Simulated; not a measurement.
# Simulated STM of Ag(210), part 2 of 2

What would an STM show on Ag(210) at several biases?

Plane-wave DFT, PBE, built-in PAW (the session's first sound run).

So far, work function, upper face (eV): step 2 (relaxation) 4.21; step 3 (band densities for the images) 4.20.

**4. Another functional: hamiltonian.xc = "lda"**

This step: plane-wave DFT, LDA, built-in PAW; Tersoff-Hamann images, but for the change named below.

The geometry is kept and the functional is LDA; other changes against the main runs: but for the change named below files.

Input file input.yaml:

```yaml
crystal:
  lattice:
    - [4.09, 0.0, 0.0]
    - [-2.045, 4.57275901, 0.0]
    - [0.0, 0.0, 25.2309662252]
  atoms:
    - { symbol: Ag, position: [0.1, 0.2, 0.3368876136] }
    - { symbol: Ag, position: [0.8, 0.6, 0.3731348106] }
    - { symbol: Ag, position: [0.5, 0.0, 0.4093820075] }
    - { symbol: Ag, position: [0.200269821, 0.3999520348, 0.4473298269] }
    - { symbol: Ag, position: [0.8985113735, 0.7961235865, 0.485576139] }
    - { symbol: Ag, position: [0.5949591824, 0.1891002786, 0.5222261095] }
    - { symbol: Ag, position: [0.292893089, 0.5847471729, 0.5594796504] }
    - { symbol: Ag, position: [-0.0047032147, -0.0111387506, 0.5994007205] }
    - { symbol: Ag, position: [0.6918499379, 0.381892469, 0.6352651311] }
    - { symbol: Ag, position: [0.3888102307, 0.7761788106, 0.6675545311] }
kpoints:
  mp_grid: { grid: [16, 14, 1] }
hamiltonian:
  xc: lda
scf:
  occupations: { method: fermi_dirac, width: 0.05 }
  convergence: { dr2_threshold: 1.0e-09 }
  n_extra_bands: 22
efield:
  axis: 3
  dipole_correction: true
  ramp_position: 0.97
  ramp_width: 0.06
output:
  band_densities: [{ e_range: [-1.0, 0] }, { e_range: [0, 1.0] }]
  write_potential: true
  write_density: true
  volumetric_format: npy
```

Run with:

```console
$ dft run input.yaml --threads 4 --pin off --max-ram 6144MiB --backend cpu --events-out ev --progress --plain --runs-dir out
```

It took 4.2 min on 4 threads of Arm Neoverse V2, shared host; peak memory 5.8 GiB; 17 min of CPU time.

This step gave:

| Quantity | Value |
| --- | --- |
| energy at zero smearing | -74577.6200 eV |
| work function, upper face | 4.613 eV |
| work function, lower face | 4.565 eV |
| dipole along the normal | -0.004957 e·Å |
| decay constant at -1 V | 1.183 Å⁻¹ |
| decay constant at +1 V | 1.173 Å⁻¹ |
| step between the vacuum levels | 0.04796 eV |

Tip height over the top atom over a1 and a2. Constant current at the density 1.721e-04 e/Å^3, sample bias -1 V.

Ten even steps from '_' (2.75 Å) to '@' (3.21 Å):
```
--======++++****######%%%%%%%%%%%%%%######****++++========--
==++++++****####%%%%%%@@@@@@@@@@@@%%%%%%####****++++++======
++******####%%%%@@@@@@@@@@@@@@@@@@@@%%%%####******++++++++++
****####%%%%%%@@@@@@@@@@@@@@@@@@@@%%%%%%####******++++++++**
**######%%%%@@@@@@@@@@@@@@@@@@@@%%%%%%####******++++++++****
**######%%%%%%@@@@@@@@@@@@@@%%%%%%######****++++++++++++++**
****######%%%%%%%%%%%%%%%%%%######******++++++++++++++++++**
++********################********++++++================++++
==++++++++************++++++++========----------------======
--========================------------::::::::::::----------
::::::::----------::::::::::::::::::::::::::::::::::::::::::
............................................................
______________________....................................__
____________________........::::::::::::::::::::........____
________________......::::::----------------::::::::....____
________......::::::----====================------::::......
......::::::----======++++++********++++++++====------::::::
::::------====++++******##############******++++====------::
```
Columns: a1 from 0 to 0.967; rows upwards: a2 from 0 to 0.944.

Tip height over the top atom over a1 and a2. Constant current at the density 1.537e-04 e/Å^3, sample bias +1 V.

Ten even steps from '_' (2.77 Å) to '@' (3.17 Å):
```
======++++++****####%%%%%%%%%%%%%%%%%%######****++++========
++++++****####%%%%%%@@@@@@@@@@@@@@@@%%%%####******++++++====
++****######%%%%@@@@@@@@@@@@@@@@@@@@%%%%######****++++++++++
****####%%%%%%@@@@@@@@@@@@@@@@@@@@@@%%%%######********++****
**######%%%%%%@@@@@@@@@@@@@@@@@@%%%%%%######****************
**######%%%%%%%%@@@@@@@@@@%%%%%%%%######********************
****########%%%%%%%%%%%%%%########**********++++++++++++****
**************########**************++++++++++++++++++++++++
++++++++++++++++++++++++++++++++++++++==================++++
============================================================
--::::::::::::::::::::--------------------------------------
....................::::::::------------------------::::::::
..______________......::::::----------------------::::::....
________________....::::::------==========--------::::....__
____________......::::----========++++========----::::....__
..____......::::----====++++++++++++++++++++====----::::....
....::::::----====++++********####********++++====----::::::
--------====++++****########%%%%%%########****++++====------
```
Columns: a1 from 0 to 0.967; rows upwards: a2 from 0 to 0.944.

The work function comes to 4.61 eV, +0.41 eV from the first level.

**5. Another functional: hamiltonian.xc = "rpbe"**

This step: plane-wave DFT, RPBE, built-in PAW; Tersoff-Hamann images, but for the change named below.

The geometry is kept and the functional is RPBE; other changes against the main runs: but for the change named below files.

Changes to input.yaml since step 4:

```diff
@@ -19,3 +19,3 @@
 hamiltonian:
-  xc: lda
+  xc: rpbe
 scf:
```

Wall time 4 min (4 threads); peak memory 5.8 GiB; 16 min of CPU time.

This step gave:

- energy at zero smearing: -75983.6591 eV
- work function, upper face: 4.008 eV
- work function, lower face: 3.963 eV
- dipole along the normal: -0.004626 e·Å
- decay constant at -1 V: 1.092 Å⁻¹
- decay constant at +1 V: 1.056 Å⁻¹
- step between the vacuum levels: 0.04476 eV

Tip height over the top atom over a1 and a2. Constant current at the density 2.290e-04 e/Å^3, sample bias -1 V.

Ten even steps from '0' (2.72 Å) to '9' (3.23 Å):
```
444455667778888888877666554443
555667778889999998887766555444
566777889999999999887776655555
667788899999999999887766655556
677788999999999988877766655566
677788899999998887776665555566
667778888888887776665555555556
566677777777776665554444444455
555566666666555544443333334444
444444444444443333332222333333
233333333332222222222222222222
111111111111111111111111111111
000000000011111111222211111111
000000000011112222222222111100
000000001122233333333332221110
000011122333444444444443322111
111222334455556666655544433222
223334455666777777766655443333
```
Columns: a1 from 0 to 0.967; rows upwards: a2 from 0 to 0.944.

Tip height over the top atom over a1 and a2. Constant current at the density 2.184e-04 e/Å^3, sample bias +1 V.

Values in Å, 12 rows by 16 columns, each cell a mean:
```
2.95 2.98 3.02 3.06 3.09 3.12 3.14 3.15 3.15 3.13 3.10 3.07 3.03 2.99 2.96 2.94
3.01 3.04 3.08 3.11 3.14 3.17 3.18 3.18 3.17 3.15 3.12 3.08 3.04 3.01 2.99 2.99
3.05 3.08 3.11 3.14 3.17 3.18 3.18 3.18 3.16 3.13 3.10 3.07 3.04 3.02 3.01 3.02
3.06 3.09 3.11 3.14 3.15 3.16 3.16 3.15 3.13 3.10 3.07 3.05 3.02 3.01 3.02 3.03
3.04 3.06 3.07 3.09 3.10 3.10 3.09 3.08 3.06 3.04 3.02 3.00 2.99 2.99 3.00 3.02
2.99 3.00 3.01 3.02 3.02 3.02 3.02 3.01 2.99 2.98 2.97 2.97 2.96 2.97 2.97 2.98
2.92 2.91 2.91 2.91 2.92 2.92 2.92 2.92 2.93 2.93 2.93 2.93 2.93 2.92 2.92 2.92
2.85 2.83 2.83 2.83 2.84 2.85 2.86 2.88 2.90 2.91 2.91 2.91 2.90 2.89 2.88 2.86
2.78 2.76 2.76 2.77 2.79 2.82 2.85 2.88 2.91 2.92 2.92 2.91 2.90 2.87 2.84 2.81
2.76 2.75 2.76 2.78 2.82 2.86 2.90 2.93 2.95 2.96 2.95 2.94 2.91 2.88 2.84 2.80
2.80 2.80 2.83 2.87 2.91 2.96 2.99 3.02 3.03 3.03 3.01 2.99 2.95 2.91 2.87 2.83
2.86 2.88 2.91 2.96 3.00 3.04 3.07 3.09 3.09 3.08 3.06 3.03 2.99 2.95 2.91 2.87
```
Columns: a1 from 0 to 0.967; rows upwards: a2 from 0 to 0.944.

The work function comes to 4.01 eV, -0.20 eV from the first level.

**6. The same run with other settings**

This step: plane-wave DFT, PBE, built-in PAW; Tersoff-Hamann images.

A run with a changed input: it repeats the earlier run that gave the images with kpoints.mp_grid.grid from [16, 14, 1] to [4, 4, 1]; its output block differs too.

Changes to input.yaml since step 5:

```diff
@@ -17,5 +17,5 @@
 kpoints:
-  mp_grid: { grid: [16, 14, 1] }
+  mp_grid: { grid: [4, 4, 1] }
 hamiltonian:
-  xc: rpbe
+  xc: pbe
 scf:
```

The job ended after 19 s (4 threads; peak memory 1.5 GiB).

| quantity | this run | earlier run | difference |
| --- | --- | --- | --- |
| work function, upper face (eV) | 4.318 | 4.203 | 0.11 |
| work function, lower face (eV) | 4.274 | 4.158 | 0.12 |
| dipole along the normal (e·Å) | -0.004617 | -0.004688 | 7.0e-5 |
| decay constant at -1 V (Å⁻¹) | 1.123 | 1.124 | -0.0014 |
| corrugation at -1 V, setpoint from 3 Å (Å) | 0.4246 | 0.4879 | -0.063 |
| decay constant at +1 V (Å⁻¹) | 1.168 | 1.112 | 0.055 |
| corrugation at +1 V, setpoint from 3 Å (Å) | 0.8135 | 0.4224 | 0.39 |

What moves beyond 0.01 in its unit (for the dipole 0.5 % and 5e-5 e·Å, for corrugations under 0.1 Å a tenth of their size): corrugation at +1 V, setpoint from 3 Å (+0.391 Å), work function, lower face (+0.116 eV), work function, upper face (+0.115 eV), corrugation at -1 V, setpoint from 3 Å (-0.0633 Å) and decay constant at +1 V (+0.0552 Å⁻¹), among others.

The change shows in the results, which are not taken further.

**7. Varying the input**

Another changed input: it repeats the earlier run that gave the images with efield.dipole_correction from true to false and efield.amplitude to 0.1; its output block differs too.

Changes to input.yaml since step 6:

```diff
@@ -17,3 +17,3 @@
 kpoints:
-  mp_grid: { grid: [4, 4, 1] }
+  mp_grid: { grid: [16, 14, 1] }
 hamiltonian:
@@ -26,5 +26,6 @@
   axis: 3
-  dipole_correction: true
+  dipole_correction: false
   ramp_position: 0.97
   ramp_width: 0.06
+  amplitude: 0.1
 output:
```

Elapsed: 4 min, on 4 threads; peak memory 5.8 GiB; 16 min of CPU time.

| quantity | this run | earlier run | difference |
| --- | --- | --- | --- |
| dipole along the normal (e·Å) | 0.1897 | -0.004688 | 0.19 |
| decay constant at -1 V (Å⁻¹) | 1.193 | 1.124 | 0.068 |
| corrugation at -1 V, setpoint from 3 Å (Å) | 0.4767 | 0.4879 | -0.011 |
| decay constant at +1 V (Å⁻¹) | 1.164 | 1.112 | 0.052 |
| corrugation at +1 V, setpoint from 3 Å (Å) | 0.4075 | 0.4224 | -0.015 |

The applied field differs between the two, so the dipoles differ in any case.

With the dipole correction off, the periodic images add a field of their own to the typed one.

Besides the dipole, what moves beyond 0.01 in its unit (for the dipole 0.5 % and 5e-5 e·Å, for corrugations under 0.1 Å a tenth of their size): decay constant at -1 V (+0.0684 Å⁻¹), decay constant at +1 V (+0.0516 Å⁻¹), corrugation at +1 V, setpoint from 3 Å (-0.0149 Å) and corrugation at -1 V, setpoint from 3 Å (-0.0112 Å).

These numbers are not those of the isolated slab.

**8. Results**

```yaml
work_function: 4.20 eV
filled_states_sample_bias_minus_0p3_v_setpoint_the_mean_density_at_3_a: corrugation 0.57 Å, highest over Ag
filled_states_sample_bias_minus_0p3_v_setpoint_the_mean_density_at_4p5_a: corrugation 0.28 Å, highest over Ag
filled_states_sample_bias_minus_1_v_setpoint_the_mean_density_at_3_a: corrugation 0.49 Å, highest over Ag
filled_states_sample_bias_minus_1_v_setpoint_the_mean_density_at_4p5_a: corrugation 0.21 Å, highest over Ag
filled_states_sample_bias_minus_2_v_setpoint_the_mean_density_at_3_a: corrugation 0.48 Å, highest over Ag
filled_states_sample_bias_minus_2_v_setpoint_the_mean_density_at_4p5_a: corrugation 0.21 Å, highest over Ag
empty_states_sample_bias_plus_0p3_v_setpoint_the_mean_density_at_3_a: corrugation 0.60 Å, highest over Ag
empty_states_sample_bias_plus_0p3_v_setpoint_the_mean_density_at_4p5_a: corrugation 0.32 Å, highest over Ag
empty_states_sample_bias_plus_1_v_setpoint_the_mean_density_at_3_a: corrugation 0.42 Å, highest over Ag
empty_states_sample_bias_plus_1_v_setpoint_the_mean_density_at_4p5_a: corrugation 0.20 Å, highest over Ag
empty_states_sample_bias_plus_2_v_setpoint_the_mean_density_at_3_a: corrugation 0.57 Å, highest over Ag
empty_states_sample_bias_plus_2_v_setpoint_the_mean_density_at_4p5_a: corrugation 0.23 Å, highest over Ag
```

In words: The bright spots lie over Ag in the filled states and over Ag in the empty states, with corrugations from 0.20 to 0.60 Å. Between 3 and 5 Å the density falls as exp(−2κz) with κ from 0.90 to 1.15 Å⁻¹, so the current drops by a factor of 6.0 to 9.9 per ångström. On this stepped face the corrugation is mostly the profile of the step. The Tersoff-Hamann model takes an s-wave tip and leaves out forces between tip and sample. The in-plane cell was held at the value typed in, not relaxed. Spin-orbit coupling is left out, which matters for the bands of elements this heavy.

[Logs are printed without paths, hosts, clocks, repeated set-up lines and the standing remarks that a program may print on its own settings, such as how far it seeks lower states.]

[Hosts, paths, dates, database ids (printed as entryN), source tags and the programs' standing remarks are cut or masked in the printed files.]
